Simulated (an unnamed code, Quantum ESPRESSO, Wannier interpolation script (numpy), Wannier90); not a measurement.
# free-standing square V monolayer, spacing 2.841 A in the unnamed code and in Quantum ESPRESSO with Wannier90, part 2 of 2

The same cell of free-standing square V monolayer, spacing 2.841 A goes through two programs. Which numbers are robust?

unnamed code, and Quantum ESPRESSO with Wannier90; PBEsol, plane waves, spinors with spin–orbit coupling; Wannier interpolation.

So far. Step 4 (Sums over the zone): On the meshes from coarse to fine the spin Hall component z:xy at 300 K reads -0.006, -0.005 and -0.006 (hbar/e) e²/h. The value is small, and the last step changes it by about 0.001. Step 5 (The state with spin–orbit coupling, Quantum ESPRESSO): The run ends ferromagnetic, in the typed pattern.

## Step 8: Wannier90

Level of this step: PBEsol plane-wave DFT on spinors with spin-orbit coupling, PseudoDojo norm-conserving fully relativistic potentials; Wannier functions (Wannier90).

The subspace is chosen for smoothness across the zone with the frozen states kept; with no localisation steps the functions are the projections of the trial orbitals on that subspace.

w.win

```
num_wann = 18
num_bands = 81
exclude_bands = 1-8
dis_win_max = 24.99
dis_froz_max = 1.52
dis_num_iter = 100
dis_conv_tol = 1e-7
dis_mix_ratio = 0.8
num_iter = 0
conv_tol = 1e-6
conv_window = 4
num_print_cycles = 50
guiding_centres = true
spinors = true
spn_formatted = true
write_u_matrices = true
begin projections
f=0.000000,0.000000,0.500000:s;p;d
end projections
begin unit_cell_cart
ang
 2.84100000 0.00000000 0.00000000
 0.00000000 2.84100000 0.00000000
 0.00000000 0.00000000 14.00000000
end unit_cell_cart
begin atoms_frac
V 0.00000000 0.00000000 0.50000000
end atoms_frac
mp_grid = 5 5 1
begin kpoints
 0.0000000000 0.0000000000 0.0000000000
 0.0000000000 0.2000000000 0.0000000000
 0.0000000000 0.4000000000 0.0000000000
 ... (the rest of the uniform mesh)
end kpoints
```

Run with:

```
$ OMP_NUM_THREADS=1 mpirun -n 2 wannier90.x w > wannier90.out
```

Output:

```text
[excerpt: banners, tables of k-points and intermediate centres left out]
                                    SYSTEM
                                    ------
                              Lattice Vectors (Ang)
                    a_1     2.841000   0.000000   0.000000
                    a_2     0.000000   2.841000   0.000000
                    a_3     0.000000   0.000000  14.000000
                   Unit Cell Volume:     112.99793  (Ang^3)
                        Reciprocal-Space Vectors (Ang^-1)
                    b_1     2.211610   0.000000   0.000000
[...]
 All done: wannier90 exiting
```

This step gave:

| Quantity | Value |
| --- | --- |
| gauge-invariant spread | 18.56 Å² |
| diagonal spread | 2.37e-5 Å² |
| off-diagonal spread | 11.69 Å² |
| total spread | 30.25 Å² |

Interpolated by postw90 (geninterp) along a path through the zone, the model misses the run's bands near the Fermi energy by 33 meV r.m.s. (247 meV at most).

## Step 9: Sums over the zone

The same sums are made on Wannier90's model.

A script takes Wannier90's subspace and gauge as they are, with no iterations of its own, and reads the exact spin matrices. Pairs of states closer than 0.02 eV are damped in the spin and orbital sums (the key broadening serves the optics alone). Meshes are rounded to multiples of the Wannier mesh, and the results are averaged over the point group, which imposes its zeros and equalities. The cell holds 14.0 Å along the normal, vacuum included. Logs give S/cm of that cell; tables and results give the sheet's conductance, and components with a current or field along the normal have no meaning. The axis is that of the majority spin, which the programs print as a positive magnetization.

berry.in

```
seed = w
model = wannier90
reduce_mesh = true
fermi_energy = -1.48144
temperature = 300
threads = 2
electrons = 5
moments = 0.000 -0.000 2.633
meshes = 60 60 1  125 125 1  185 185 1
outer_window = -6.18 24.99
frozen_window = -6.18 1.52
broadening = 0.05
plane = -0.5 -0.5 -0.0  1 0 0  0 1 0
plane_points = 61
node_window = 0.2
node_mesh = 14
```

Run with:

```
$ python berry.py berry.in
```

Output:

```text
Wannier interpolation of Berry-phase quantities

 bands 81, functions 18, k-points 25 (5 5 1), neighbours 6
 states in the outer window: 72 to 80; frozen: 10 to 13
 subspace: Omega_I = 18.5649 A^2 [...]; least singular value of the projections 1.90e-01; [...]; share on the trial orbitals 0.9746
 total spread 30.2515 A^2
   n      centre (A)                     spread (A^2)
   1    0.0000    0.0000    7.0000     2.3355
   2    0.0000    0.0000    7.0000     2.3922
   3    0.0000    0.0000    7.0000     3.3788
   4    0.0000    0.0000    7.0000     2.8545
   5    0.0000    0.0000    7.0000     2.5950
   6    0.0000    0.0000    7.0000     2.7120
[...]
sums are averaged over 16 operations of the point group (8 with time reversal)
 Fermi level of the model for 5 electrons at 300 K: -1.5324 eV (-51 meV from the typed one)
 model ready after 1 s

 anomalous Hall conductivity at the Fermi level (S/cm)
   mesh            T = 0: yz          zx          xy    |  T: yz          zx          xy       seconds   points summed
   60   60    1          0.0         0.0       -15.1  |         0.0         0.0       -21.2       0.9      3600
  125  125    1          0.0         0.0       -18.7  |         0.0         0.0       -21.3       0.6      2275
  185  185    1          0.0         0.0       -18.1  |         0.0         0.0       -21.0       1.2      4750
 mesh 60 60 1: spin Hall z:xy x:yz y:zx      -4.5       0.0       7.6; orbital     772.5     -68.2     -11.2; Nernst   0.000   0.000   0.082
 mesh 125 125 1: spin Hall z:xy x:yz y:zx      -4.5       0.0       7.5; orbital     772.4     -68.2     -11.8; Nernst   0.000   0.000   0.103
 mesh 185 185 1: spin Hall z:xy x:yz y:zx      -4.3       0.0       7.3; orbital     772.6     -68.2     -11.5; Nernst   0.000   0.000   0.097
 largest part removed by the averaging on the shifted mesh 60 60 1 (noise of model and mesh): ahc 0, shc 2, ohc 1

 at the Fermi level, T = 300 K: states below 5.000, density of states 1.972 /eV a cell
 anomalous Nernst conductivity yz zx xy (A/(m K)):     0.000     0.000     0.097
 plasma energies xx yy zz (eV):    2.768    2.768    0.000
 spin moment of the model (muB):    0.000    0.000    3.323
 orbital moment about the atoms (muB):   0.0000   0.0000  -0.0440
 spin Hall conductivity ((hbar/e) S/cm); rows current, columns field
   x         0.0        0.0        0.0
             0.0        0.0        0.0
             0.0       -7.3        0.0
   y         0.0        0.0        0.0
             0.0        0.0        0.0
             7.3        0.0        0.0
   z         0.0       -4.3        0.0
             4.3        0.0        0.0
             0.0        0.0        0.0
 orbital (atom-centred) Hall conductivity ((hbar/e) S/cm); rows current, columns field
   x         0.0        0.0        0.0
             0.0        0.0      -68.2
             0.0       11.5        0.0
   y         0.0        0.0       68.2
             0.0        0.0        0.0
           -11.5        0.0        0.0
   z         0.0      772.6        0.0
          -772.6        0.0        0.0
             0.0        0.0        0.0
[...]
curvature map on 61 x 61 points: largest |Omega| x y z (A^2)        0.0        0.0       28.1

 touching points of neighbouring bands within 0.2 eV: 8 found (0 s; the search isn't exhaustive)
    k (fractional)              lower band  E-EF (eV)  Chern number
   0.2222   0.4511   0.0000        4      -0.156 line or unresolved
   0.4511   0.2222   0.0000        4      -0.156 line or unresolved
   0.2261  -0.4117   0.0000        4      -0.189 line or unresolved
  -0.4117   0.2261   0.0000        4      -0.189 line or unresolved
  -0.4817  -0.2207   0.0000        4      -0.143 line or unresolved
  -0.2207  -0.4817   0.0000        4      -0.143 line or unresolved
  -0.2580  -0.4932   0.0000        5      -0.079 line or unresolved
  -0.4932  -0.2580   0.0000        5      -0.079 line or unresolved

 done after 4 s
```

Run time: 4.4 s. Hardware: 2 threads; peak memory 0.13 GiB.

Counting electrons on the dense mesh moves the Fermi energy by -51 meV from the typed one; the mesh and smearing of the self-consistent run and the miss of the model all enter. All sums of the script use the moved value.

The model follows the run's bands within 1.5 eV of the Fermi energy to 33 meV r.m.s. and 247 meV at worst, inside the 50 and 400 meV that were set as limits.

On the meshes from coarse to fine the Hall conductance at 300 K reads -0.076, -0.077 and -0.076 e²/h. The value is small, and the last step changes it by about 0.001.

On the meshes from coarse to fine the spin Hall component z:xy at 300 K reads -0.016, -0.016 and -0.016 (hbar/e) e²/h. The value is small, and the last step changes it by about 7.2e-4.

## Step 10: Side by side

Potentials: norm-conserving in the unnamed code, norm-conserving in Quantum ESPRESSO (the same PseudoDojo files). Cutoffs 910 and 1156.5 eV, self-consistent meshes 7×7×1 and 7×7×1, smearing 0.05 and 0.05 eV.

```tsv
quantity	unnamed code	Quantum ESPRESSO
Hall conductivity, xy (e²/h)	-0.087	-0.076
Nernst conductivity, xy (nA/K)	0.098	0.136
spin Hall conductivity ((hbar/e) e²/h)	-0.006	-0.016
miss along the path near the Fermi energy, r.m.s. (eV)	0.02606	0.033
```

The runs together. Table of anomalous Hall conductivity by shift of the Fermi energy, zero at the neutral filling:

```tsv
shift of the Fermi energy (eV)	unnamed code (e²/h)	Quantum ESPRESSO (e²/h)
-1.50	0.052	0.064
-1.40	0.072	0.093
-1.30	0.134	0.162
-1.20	0.433	0.535
-1.10	0.527	0.824
-1.00	0.246	0.335
-0.90	0.536	0.559
-0.80	0.174	0.185
-0.65	0.056	0.076
-0.55	0.042	0.105
-0.45	0.126	0.153
-0.35	0.024	0.208
-0.25	-0.087	0.202
-0.15	-0.068	0.031
-0.05	-0.073	-0.053
0.00	-0.087	-0.076
0.05	-0.107	-0.1
0.15	-0.201	-0.199
0.25	-0.802	-0.918
0.35	-0.64	-0.737
0.45	-0.634	-0.65
0.55	-0.588	-0.57
0.65	-0.627	-0.488
0.80	-0.24	-0.509
0.90	-0.137	-0.186
1.00	-0.098	-0.128
1.10	-0.072	-0.104
1.20	0.091	-0.09
1.30	-0.031	-0.085
1.40	-0.062	-0.078
1.50	-0.246	-0.284
```

## Step 11: Outcome

```json
{
  "Hall conductivity, xy, the unnamed code": "-0.087 e²/h",
  "Hall conductivity, xy, Quantum ESPRESSO": "-0.076 e²/h",
  "spin Hall conductivity, the unnamed code": "-0.006 (hbar/e) e²/h",
  "spin Hall conductivity, Quantum ESPRESSO": "-0.016 (hbar/e) e²/h"
}
```

**Reading.** The Hall conductivities, -0.087 and -0.076, differ by 13 % of the larger. At the Fermi energy the spin Hall values are small in both programs, -0.006 and -0.016. A shift of the Fermi energy by ±0.1 eV moves the largest component of the unnamed-code model between -0.137 and -0.065 e²/h, so doping, disorder or another functional can change it much. Over the scan the two curves (xy) lie furthest apart at a shift of 0.75 eV (-0.384 against -0.856), which is 36 % of the larger curve's peak. Both models are summed by one script on like meshes, so this tests the states and the Wannier functions, not the sum. The spin operators differ too: projected for the unnamed code, exact for Quantum ESPRESSO. The self-consistent runs give net moments of 3.32 and 3.32 μB a cell. In the results only the spin Hall component with the spin along the moments is given; where spin–orbit splittings are small, it also hangs on the damping of close pairs (0.02 eV here). Only the intrinsic part is computed; wherever there are carriers, scattering adds side-jump and skew parts of either sign. The typed magnetic state was kept; it was not shown to be the lowest, and a real sample may order otherwise. The atoms were not relaxed.

[Logs and program files are shortened in this print: banners, set-up blocks, solver, clock and traceback lines can be left out without a mark of their own.]

[Logs are printed without paths, hosts, clocks, repeated set-up lines and the standing remarks that a program may print on its own settings, such as how far it seeks lower states.]

[Hosts, paths, dates, database ids (printed as entryN), source tags and the programs' standing remarks are cut or masked in the printed files.]

[Where a cell is said to come from a database of computed structures, the database is the Materials Project.]

[Lattice constants of own cells that a recipe calls measured were typed without a cited source.]

[This study's Quantum ESPRESSO runs used version 7.5.]
